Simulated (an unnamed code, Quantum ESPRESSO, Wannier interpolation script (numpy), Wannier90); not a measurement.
# honeycomb Pb sheet capped with H on both sides: spin Hall conductivity from Wannier functions

Aim: the intrinsic spin Hall conductivity of honeycomb Pb sheet capped with H on both sides and its change with filling.

Method: PBE, plane waves, spinors with spin–orbit coupling; Wannier interpolation on the unnamed code's states.

**1. Starting point**

The cell holds 4 atoms: 2 Pb and 2 H. Its edges and angles: a = 5.282 Å, b = 5.282 Å, c = 17.040 Å, α = 90.0°, β = 90.0°, γ = 120.0°. own sheet built from covalent radii, 13 A of vacuum; start for a relaxation. Vacuum lies along c.

 

**2. Coarse relaxation**

The built sheet is only a guess, so atoms and in-plane cell are relaxed first, cheaply: no spin–orbit coupling and a coarse mesh. The height of the cell is held.

The input, input.yaml:

```yaml
crystal:
  lattice:
    - [5.281864, 0.0, 0.0]
    - [-2.640932, 4.574229, 0.0]
    - [0.0, 0.0, 17.04]
  atoms:
    - { symbol: Pb, position: [0.33333333, 0.66666667, 0.51467136] }
    - { symbol: Pb, position: [0.66666667, 0.33333333, 0.48532864] }
    - { symbol: H, position: [0.33333333, 0.66666667, 0.6185446] }
    - { symbol: H, position: [0.66666667, 0.33333333, 0.3814554] }
kpoints:
  mp_grid: { grid: [4, 4, 1] }
scf:
  occupations: { method: fermi_dirac, width: 0.05 }
  max_iter: 100
hamiltonian:
  xc: pbe
relax:
  adjacent_minimum: "off"
  f_tol: 0.05
  max_steps: 40
  cell: { fix: [c, alpha, beta] }
```

Launch:

```
$ dft run input.yaml --threads 4 --pin off --max-ram 10240MiB --backend cpu --events-out ev --progress --plain --runs-dir out
```

Numbers of over 12 decimals in the logs are rounded to 6 here.

The program printed:

```text
Engine: dft, aarch64-unknown-linux-gnu
Pseudopotentials: kind: paw
Pseudopotential: Pb, paw, valence charge 14, recommended cutoff 420 eV (normal), Pb.paw
Pseudopotential: H, paw, valence charge 1, recommended cutoff 420 eV (normal), H.paw
Functional definition: PBE
  parameter kappa = 0.804
  parameter beta = 0.066725
  exchange = pbe_x(kappa = kappa, mu = beta*pi^2/3)
[...]
cell:  # Å, volume = 380.3842 Å³
    - [5.077046, 0.0, 0.0]
    - [-2.538523, 4.396851, 0.0]
    - [0.0, 0.0, 17.04]
  atoms:
    - { symbol: Pb, position: [0.333333, 0.666667, 0.522426] }
    - { symbol: Pb, position: [0.666667, 0.333333, 0.477574] }
    - { symbol: H, position: [0.333333, 0.666667, 0.629250] }
    - { symbol: H, position: [0.666667, 0.333333, 0.370750] }
[key lines of the parts left out:]
SCF converged after 6 iterations
Free energy (F): -23842.658278 eV
Fermi energy:    -2.419803 eV
P = ⅓ Tr σ = -0.0031 GPa (-0.031 kbar)
```

Wall time 3.2 s (4 threads of Arm Neoverse V2, shared host); peak memory 0.54 GiB; 11 s of CPU time.

Relaxation path:

```csv
step,energy less that of the first step (eV),largest force component (eV/Å),pressure (GPa),volume (Å³)
1,0.0000,0.6542,0.09,411.69
2,-0.0884,0.0918,-0.36,405.26
3,-0.1063,0.0753,-0.26,399.47
4,-0.1269,0.1321,-0.02,383.26
5,-0.1296,0.0392,0.00,380.38
6*,-0.1277,0.0388,0.00,380.38
```

Relaxation steps marked * repeat the geometry before them on a plane-wave basis chosen anew for their cell, so energy and pressure can jump there.

The run keeps the 12 symmetry operations that it works with, so distortions that break them were not tested.

```csv
cell as run,before,after,change
a (Å),5.282,5.077,-3.9 %
b (Å),5.282,5.077,-3.9 %
```

The atoms that moved most (Å, along periodic axes as changes of fractional coordinates times the final cell, across vacuum about the mean position):

```csv
atom,dx,dy,dz,length
H4,0.000,0.000,-0.182,0.182
H3,0.000,0.000,0.182,0.182
Pb1,0.000,0.000,0.132,0.132
Pb2,0.000,0.000,-0.132,0.132
```

**3. Relaxation**

A finer mesh and a tighter force limit carry the relaxation on; a new start also renews the basis for the changed cell.

The input, input.yaml:

```yaml
crystal:
  lattice:
    - [5.0770461332, 0.0, 0.0]
    - [-2.5385230666, 4.3968509275, 0.0]
    - [0.0, 0.0, 17.04]
  atoms:
    - { symbol: Pb, position: [0.3333333333, 0.6666666667, 0.5224259926] }
    - { symbol: Pb, position: [0.6666666667, 0.3333333333, 0.4775740074] }
    - { symbol: H, position: [0.3333333333, 0.6666666667, 0.6292499231] }
    - { symbol: H, position: [0.6666666667, 0.3333333333, 0.3707500769] }
kpoints:
  mp_grid: { grid: [6, 6, 1] }
scf:
  occupations: { method: fermi_dirac, width: 0.05 }
  max_iter: 100
hamiltonian:
  xc: pbe
relax:
  adjacent_minimum: "off"
  f_tol: 0.01
  max_steps: 60
  cell: { fix: [c, alpha, beta] }
```

The program printed:

```text
[...]
Crystal: 4 atoms, lattice volume = 380.384 Å³
Basis set: ecut = 420 eV, 7455 PW (Γ), exchange–correlation on 72×72×240 points (8 copies of the dense FFT grid, shifted against one another)
Bands: 19, of which v1, the nominal top of the filled ones, is band 15 counted from 1 (14 counted from 0)
Symmetry: 12 space group operations
[...]
k-points: 7 of 36
[...]
--- Relaxed structure (5 steps of the walk, 4 accepted, 1 SCFs on fresh bases) ---
[...]
cell:  # Å, volume = 375.3426 Å³
    - [5.043288, 0.0, 0]
    - [-2.521644, 4.367616, 0]
    - [0, 0, 17.04]
  atoms:
    - { symbol: Pb, position: [0.333333, 0.666667, 0.523494] }
    - { symbol: Pb, position: [0.666667, 0.333333, 0.476506] }
    - { symbol: H, position: [0.333333, 0.666667, 0.630132] }
    - { symbol: H, position: [0.666667, 0.333333, 0.369868] }
[key lines of the parts left out:]
SCF converged after 5 iterations
Free energy (F): -23842.709771 eV
Fermi energy:    -2.333406 eV
P = ⅓ Tr σ = -0.0023 GPa (-0.023 kbar)
```

The job ended after 4.2 s (4 threads; peak memory 0.59 GiB; 15 s of CPU time).

Relaxation path:

```csv
step,energy less that of the first step (eV),largest force component (eV/Å),pressure (GPa),volume (Å³)
1,0.0000,0.0569,-0.05,380.38
2,0.0304,0.4066,-0.21,377.29
3,-0.0015,0.0026,-0.04,378.46
4,-0.0022,0.0125,-0.02,376.29
5,-0.0024,0.0046,0.00,375.34
6*,-0.0020,0.0047,0.00,375.34
```

Relaxation steps marked * repeat the geometry before them on a plane-wave basis chosen anew for their cell, so energy and pressure can jump there. Relaxation step 2 was tried and not accepted.

The run keeps the 12 symmetry operations that it works with, so distortions that break them were not tested.

```csv
cell as run,before,after,change
a (Å),5.077,5.043,-0.7 %
b (Å),5.077,5.043,-0.7 %
```

The atoms that moved most (Å, along periodic axes as changes of fractional coordinates times the final cell, across vacuum about the mean position):

```csv
atom,dx,dy,dz,length
Pb2,0.000,0.000,-0.018,0.018
Pb1,0.000,0.000,0.018,0.018
H3,0.000,0.000,0.015,0.015
H4,0.000,0.000,-0.015,0.015
```

Final coordinates:

```xyz
4
Lattice="5.0433 0.0000 0.0000 -2.5216 4.3676 0.0000 0.0000 0.0000 17.0400" Properties=species:S:1:pos:R:3
Pb    0.0000    2.9117    8.9203
Pb    2.5216    1.4559    8.1197
H     0.0000    2.9117   10.7374
H     2.5216    1.4559    6.3026
```

**4. Self-consistent run**

A spin Hall current needs spin–orbit coupling here, so the states are spinors from the start. The run fixes the density and the energy scale for the windows of the Wannier step. A path through the zone is solved too, as a test for the model.

The input, input.yaml:

```yaml
crystal:
  lattice:
    - [5.0432883731, 0.0, 0.0]
    - [-2.5216441865, 4.3676158497, 0.0]
    - [0.0, 0.0, 17.04]
  atoms:
    - { symbol: Pb, position: [0.3333333333, 0.6666666667, 0.523494408] }
    - { symbol: Pb, position: [0.6666666667, 0.3333333333, 0.476505592] }
    - { symbol: H, position: [0.3333333333, 0.6666666667, 0.6301319028] }
    - { symbol: H, position: [0.6666666667, 0.3333333333, 0.3698680972] }
kpoints:
  mp_grid: { grid: [5, 5, 1] }
  band_path:
    path:
      - [0.0, 0.0, 0.0]
      - [0.5, 0.0, 0.0]
      - [0.3333333333, 0.3333333333, 0.0]
      - [0.0, 0.0, 0.0]
    npoints: 15
scf:
  occupations: { method: fermi_dirac, width: 0.05 }
  n_extra_bands: 12
  max_iter: 120
hamiltonian:
  xc: pbe
magnetization:
  noncollinear: true
  spin_orbit: true
output:
  write_bands: true
  eigenvalues: true
checkpoint:
  write: ck
```

The program printed:

```text
[...]
non-collinear run that drives no moment, with spin-orbit: no starting moment large enough to seed its density (crystal.atoms[].spin), no starting occupations that ask for one, no magnetisation constraint and no magnetic field, so the semilocal B_xc is pinned to zero
Crystal: 4 atoms, lattice volume = 375.343 Å³
Basis set: ecut = 420 eV, 7383 PW (Γ)
Bands: 42, of which v1, the nominal top of the filled ones, is band 30 counted from 1 (29 counted from 0)
Symmetry: 12 space group operations + 12 with time reversal
[...]
k-points: 5 of 25
Projection manifold: j_resolved (fully-relativistic pseudo-atomic orbitals)
[...]
SCF iter   1: F=—  HF=-23920.691224 eV  |F-HF|=—  |Δ(HF+E_count)|=         —  Δρ=2.11e-2  dr2=1.89e0  dr2_m=0.00e0 (ungated)  ethr=3.10e-3  |M|=0.00e0 ∫|m|=0.00e0 μB  |m|>n=0.0e0 m-floor=0.0e0 τ_xc=0.0e0  β_m=0.30  ⟨swp⟩=11.8  Hψ=721  notcnv=0  defer=6
[...]
spin=Noncollinear: Resta preconditioning applied to the charge; magnetization (m_x, m_y, m_z) channels mix plain (no charge-response kernel on spin).
SCF iter   2: F=—  HF=-23920.278537 eV  |F-HF|=—  |Δ(HF+E_count)|=   4.13e-1  Δρ=1.17e-2  dr2=5.53e-1  dr2_m=0.00e0 (ungated)  ethr=3.10e-3  |M|=0.00e0 ∫|m|=0.00e0 μB  |m|>n=0.0e0 m-floor=0.0e0 τ_xc=0.0e0  β_m=0.47  ⟨swp⟩=3.0  Hψ=166  notcnv=0  defer=24
[...]
SCF iter   7: F=-23920.135060 eV  HF=-23920.135060 eV  |F-HF|=3.50e-8  |Δ(HF+E_count)|=   1.67e-7  Δρ=4.02e-6  dr2=8.27e-8  dr2_m=0.00e0 (ungated)  ethr=3.33e-10  |M|=0.00e0 ∫|m|=0.00e0 μB  |m|>n=0.0e0 m-floor=0.0e0 τ_xc=0.0e0  ⟨swp⟩=18.0  Hψ=698  notcnv=0
SCF 1 converged in 7 iterations: F = -23920.135060 eV  dr2 = 8.27e-8
[...]
NSCF: frozen V_eff on 46 k-points
SCF converged after 7 iterations
Magnetization: |M| = 0.0000 μB,  M = (+0.0000, +0.0000, +0.0000) μB
Absolute magnetization: 0.0000 μB (∫|m|)
  site 0: m = (+0.0000, +0.0000, +0.0000) μB, |m| = 0.0000 μB  (R = 0.75 Å)
  site 1: m = (+0.0000, +0.0000, +0.0000) μB, |m| = 0.0000 μB  (R = 0.75 Å)
  site 2: m = (+0.0000, +0.0000, +0.0000) μB, |m| = 0.0000 μB  (R = 0.75 Å)
  site 3: m = (+0.0000, +0.0000, +0.0000) μB, |m| = 0.0000 μB  (R = 0.75 Å)
Free energy (F): -23920.135060 eV
[...]
Internal energy: -23920.135057 eV  (E = F + TS)
E sigma→0 (E₀):  -23920.135058 eV
Entropy (-TS):   -0.000003 eV (-0.001 meV/atom)
Fermi energy:    -2.195127 eV
[...]
--- Band table (eV; the first three rows and the last of 5) ---
  k-point 0: bands = [... 26 lower, -3.6398, -3.6398, -2.8409, -2.8409, -1.6679, -1.6679, 0.3959, 0.3959, ... 8 higher]
  k-point 1: bands = [... 26 lower, -4.3325, -4.3325, -2.8094, -2.8094, -1.4367, -1.4367, 0.7500, 0.7500, ... 8 higher]
  k-point 2: bands = [... 26 lower, -4.6448, -4.6448, -3.2502, -3.2502, -1.4555, -1.4555, 1.0721, 1.0721, ... 8 higher]
  k-point 4: bands = [... 26 lower, -4.7825, -4.7825, -3.9400, -3.9400, -0.2799, -0.2799, 1.0971, 1.0971, ... 8 higher]
```

The job ended after 21 s (4 threads; peak memory 1.4 GiB).

This step gave:

```yaml
fermi_energy: -2.195 eV
gap_the_smaller_of_mesh_and_path: 1.026 eV
```

The run, held to time reversal, converged; its Fermi energy lies at -2.20 eV on this program's zero.

**5. Topological invariants**

The run restarts from the converged density, follows the filled states over planes of the zone, and reads parities where the symmetry of the state allows it.

input.yaml, the sections that differ from step 4:

```yaml
kpoints:
  mp_grid: { grid: [5, 5, 1] }
checkpoint:
  read: ck
output:
  topological_invariants: true
# crystal, scf, hamiltonian, magnetization: as in step 4
```

The program printed:

```text
[...]
Crystal: 4 atoms, lattice volume = 375.343 Å³
Basis set: ecut = 420 eV, 7383 PW (Γ)
Bands: 42, of which v1, the nominal top of the filled ones, is band 30 counted from 1 (29 counted from 0)
Symmetry: 12 space group operations + 12 with time reversal
[...]
k-points: 5 of 25
[...]
--- Topological invariants of the lowest 30 bands, as many as the electrons (of this functional, at the state reached) ---
  two sampled axes: the sheet's index is ν = 1
  bands 30 and 31 are separated throughout the plane, as estimated from the states at the SCF's k-points
  smallest direct gap kept (no minimum is searched for): 1.0791 eV, known to 6.3e-4 eV, at k = (0.0073, 0.9000, 0.0000) in reciprocal vectors
  plane       ν
  k3 = 0      1
[key lines of the parts left out:]
Converged-ψ floor refinement (derivative, response, wavefunction or occupation consumer): ⟨swp⟩=9.2  Hψ=1042  notcnv=0
SCF converged after 3 iterations
Magnetization: |M| = 0.0000 μB,  M = (+0.0000, +0.0000, +0.0000) μB
Free energy (F): -23920.135060 eV
Fermi energy:    -2.195091 eV
```

Elapsed: 15 s, on 4 threads; peak memory 1.2 GiB.

Planes of the zone:

```csv
normal,place,result
b3,centre,ν = 1
```

Odd-parity filled bands at the time-reversal-invariant points:

```csv
k,odd bands
"(0.0, 0.0, 0.0)",14
"(0.0, 0.5, 0.0)",16
"(0.5, 0.0, 0.0)",16
"(0.5, 0.5, 0.0)",16
```

The Z₂ index is 1: the filled bands are those of a quantum spin Hall system, with protected edge states across the direct gap.

**6. Wannier functions**

The dense sums are done on a tight-binding model made from this coarse mesh. The frozen window covers the Fermi energy, where the model has to be best; the outer window reaches high to give the trial orbitals states to project on.

Trial orbitals: Pb 6s, Pb 6p and H 1s (20 spinor functions). The windows are counted from -2.18 eV, midway between the highest filled and the lowest empty state of the run before: outer to 10.7 eV above it, frozen to 3.5 eV.

Changes to input.yaml since step 5:

```diff
@@ -24,2 +24,9 @@
 output:
-  topological_invariants: true
+  wannier:
+    kmesh: [3, 3, 1]
+    projections:
+      - { species: Pb, l: s, shell: 6 }
+      - { species: Pb, l: p, shell: 6 }
+      - { species: H, l: s, shell: 1 }
+    seedname: w
+    disentanglement: { window: [-12.42, 8.5], frozen_window: [-12.42, 1.33] }
```

The program printed:

```text
[...]
Crystal: 4 atoms, lattice volume = 375.343 Å³
Basis set: ecut = 420 eV, 7383 PW (Γ)
Bands: 42, of which v1, the nominal top of the filled ones, is band 30 counted from 1 (29 counted from 0)
Symmetry: 12 space group operations + 12 with time reversal
[...]
k-points: 5 of 25
Projection manifold: j_resolved (fully-relativistic pseudo-atomic orbitals)
[...]
SCF iter   3: F=-23920.135060 eV  HF=-23920.135060 eV  |F-HF|=1.79e-9  |Δ(HF+E_count)|=   3.87e-8  Δρ=1.05e-6  dr2=5.52e-9  dr2_m=0.00e0 (ungated)  ethr=1.11e-10  |M|=0.00e0 ∫|m|=0.00e0 μB  |m|>n=0.0e0 m-floor=0.0e0 τ_xc=0.0e0  ⟨swp⟩=1.0  Hψ=305  notcnv=0
SCF 1 converged in 3 iterations: F = -23920.135060 eV  dr2 = 5.52e-9
[...]
WARN: eigensolver did not converge in 5 slots of this pass, the one above among them; of largest residual over every band (k=2): 3 band(s) unlocked (lowest unlocked band 39, counted from 0; max residual 5.52e-5 eV among the unlocked bands, 5.52e-5 eV over every band); of lowest unlocked band (k=1): band 39
the Wannier pass solved 5 of the 9 points of its mesh, and has the states at the others by symmetry: states obtained by the crystal's operations at points that were solved too leave a residual of 2.26e-13 eV (read by the count's bands and the next), within 1.11e-5 eV
[...]
SCF converged after 3 iterations
Magnetization: |M| = 0.0000 μB,  M = (+0.0000, +0.0000, +0.0000) μB
Absolute magnetization: 0.0000 μB (∫|m|)
  site 0: m = (+0.0000, +0.0000, +0.0000) μB, |m| = 0.0000 μB  (R = 0.75 Å)
  site 1: m = (+0.0000, +0.0000, +0.0000) μB, |m| = 0.0000 μB  (R = 0.75 Å)
  site 2: m = (+0.0000, +0.0000, +0.0000) μB, |m| = 0.0000 μB  (R = 0.75 Å)
  site 3: m = (+0.0000, +0.0000, +0.0000) μB, |m| = 0.0000 μB  (R = 0.75 Å)
Free energy (F): -23920.135060 eV
[...]
Internal energy: -23920.135057 eV  (E = F + TS)
E sigma→0 (E₀):  -23920.135058 eV
Entropy (-TS):   -0.000003 eV (-0.001 meV/atom)
Fermi energy:    -2.195091 eV
[...]
--- Band table (eV; the first three rows and the last of 5) ---
  k-point 0: bands = [... 26 lower, -3.6397, -3.6397, -2.8409, -2.8409, -1.6679, -1.6679, 0.3959, 0.3959, ... 8 higher]
  k-point 1: bands = [... 26 lower, -4.3324, -4.3324, -2.8094, -2.8094, -1.4367, -1.4367, 0.7501, 0.7501, ... 8 higher]
  k-point 2: bands = [... 26 lower, -4.6447, -4.6447, -3.2502, -3.2502, -1.4554, -1.4554, 1.0722, 1.0722, ... 8 higher]
  k-point 4: bands = [... 26 lower, -4.7825, -4.7825, -3.9399, -3.9399, -0.2798, -0.2798, 1.0971, 1.0971, ... 8 higher]
```

Elapsed: 28 s, on 4 threads; peak memory 1.4 GiB.

The run warns that some states missed the solver's threshold; the test on the path below shows whether that reached the model.

The run wrote the overlaps, projections and energies for the next step.

**7. Berry-phase sums**

Now the model is summed over the zone. Several meshes show the convergence; the finer ones use the symmetry of the state to skip equivalent points.

A script picks the subspace from the projections, lowers the spread by a short descent, and takes spin and orbital operators from the orthonormalised projections. Pairs of states closer than 0.02 eV are damped in the spin and orbital sums (the key broadening serves the optics alone). Meshes are rounded to multiples of the Wannier mesh, and the results are averaged over the point group, which imposes its zeros and equalities. The tops of the windows are set anew from the energies on the Wannier mesh. The cell holds 17.0 Å along the normal, vacuum included. Logs give S/cm of that cell; tables and results give the sheet's conductance, and components with a current or field along the normal have no meaning.

The input, berry.in:

```
seed = w
model = projections
fermi_energy = -2.18089
temperature = 300
threads = 4
meshes = 36 36 1  81 81 1  120 120 1
reduce_mesh = true
outer_window = -12.42 8.12
frozen_window = -12.42 1.33
subspace_iterations = 15
spread_steps = 150
start = atomic
broadening = 0.1
bands_file = bands.tsv
path = 0 0 0  0.5 0 -0  0.33333333 0.33333333 -0  0 0 0
check_window = 2.01
```

Launch:

```
$ python berry.py berry.in
```

The program printed:

```text
Wannier interpolation of Berry-phase quantities

 bands 74, functions 20, k-points 9 (3 3 1), neighbours 8
 states in the outer window: 46 to 52; frozen: 14 to 14
 subspace: Omega_I = 39.6347 A^2 after 15 iterations; least singular value of the projections 3.73e-01; spread descent 39 steps; share on the trial orbitals 0.9772
 total spread 46.8969 A^2
   n      centre (A)                     spread (A^2)
   1    0.0000    3.4694    9.2032     2.3519
   2    0.0000    3.4694    9.2032     2.3519
   3    2.5216    0.8982    7.8368     2.3519
   4    2.5216    0.8982    7.8368     2.3519
   5    0.0000    2.9304    8.0046     2.3384
   6    0.0000    2.9304    8.0046     2.3384
[...]
sums are averaged over 24 operations of the point group (12 with time reversal)

 bands on the path within 2.01 eV of the Fermi level: miss against the run's own, r.m.s. 82.2 meV, largest 241 meV (364 levels)
 model ready after 0 s

 anomalous Hall conductivity at the Fermi level (S/cm)
   mesh            T = 0: yz          zx          xy    |  T: yz          zx          xy       seconds   points summed
   36   36    1          0.0         0.0         0.0  |         0.0         0.0         0.0       0.3      1296
   81   81    1          0.0         0.0         0.0  |         0.0         0.0         0.0       0.2       675
  120  120    1          0.0         0.0         0.0  |         0.0         0.0         0.0       0.3      1386
 mesh 36 36 1: spin Hall z:xy x:yz y:zx     220.0       0.6      -4.7; orbital    -163.1     -27.3    -215.7; Nernst   0.000   0.000   0.000
 mesh 81 81 1: spin Hall z:xy x:yz y:zx     208.5       0.7      -4.7; orbital    -155.3     -27.3    -215.8; Nernst   0.000   0.000   0.000
 mesh 120 120 1: spin Hall z:xy x:yz y:zx     208.4       0.7      -4.7; orbital    -155.3     -27.3    -215.8; Nernst   0.000   0.000   0.000
 largest part removed by the averaging on the shifted mesh 36 36 1 (noise of model and mesh): ahc 0, shc 2, ohc 25

 at the Fermi level, T = 300 K: states below 10.000, density of states 0.000 /eV a cell
[...]
plasma energies xx yy zz (eV):    0.000    0.000    0.000
[...]
spin Hall conductivity ((hbar/e) S/cm); rows current, columns field
   x       -22.8        0.0        0.0
             0.0       22.8        0.7
             0.0        4.7        0.0
   y         0.0       22.8       -0.7
            22.8        0.0        0.0
            -4.7        0.0        0.0
   z         0.0      208.4        0.0
          -208.4        0.0        0.0
             0.0        0.0        0.0
 orbital (atom-centred) Hall conductivity ((hbar/e) S/cm); rows current, columns field
   x      -121.7        0.0        0.0
             0.0      121.7      -27.3
             0.0      215.8        0.0
   y         0.0      121.7       27.3
           121.7        0.0        0.0
          -215.8        0.0        0.0
   z         0.0     -155.3        0.0
           155.3        0.0        0.0
             0.0        0.0        0.0
[...]
done after 1 s
```

The job ended after 1.5 s (4 threads; peak memory 0.1 GiB; 3.6 s of CPU time).

The model misses the run's bands near the Fermi energy by more than 50 meV r.m.s. or 400 meV, so its sums are not taken as properties.

This step gave:

```
least singular value of the projections            : 0.3727
miss along the path near the Fermi energy, r.m.s.  : 0.08224 eV
miss along the path near the Fermi energy, largest : 0.2406 eV
```

**8. What came out**

* Hall conductivities: none obtained

No Hall value is taken from this chain: the model missed its limits, as told above.

[Logs and program files are shortened in this print: banners, set-up blocks, solver, clock and traceback lines can be left out without a mark of their own.]

[Logs are printed without paths, hosts, clocks, repeated set-up lines and the standing remarks that a program may print on its own settings, such as how far it seeks lower states.]

[Hosts, paths, dates, database ids (printed as entryN), source tags and the programs' standing remarks are cut or masked in the printed files.]

[Where a cell is said to come from a database of computed structures, the database is the Materials Project.]

[Lattice constants of own cells that a recipe calls measured were typed without a cited source.]

[This study's Quantum ESPRESSO runs used version 7.5.]
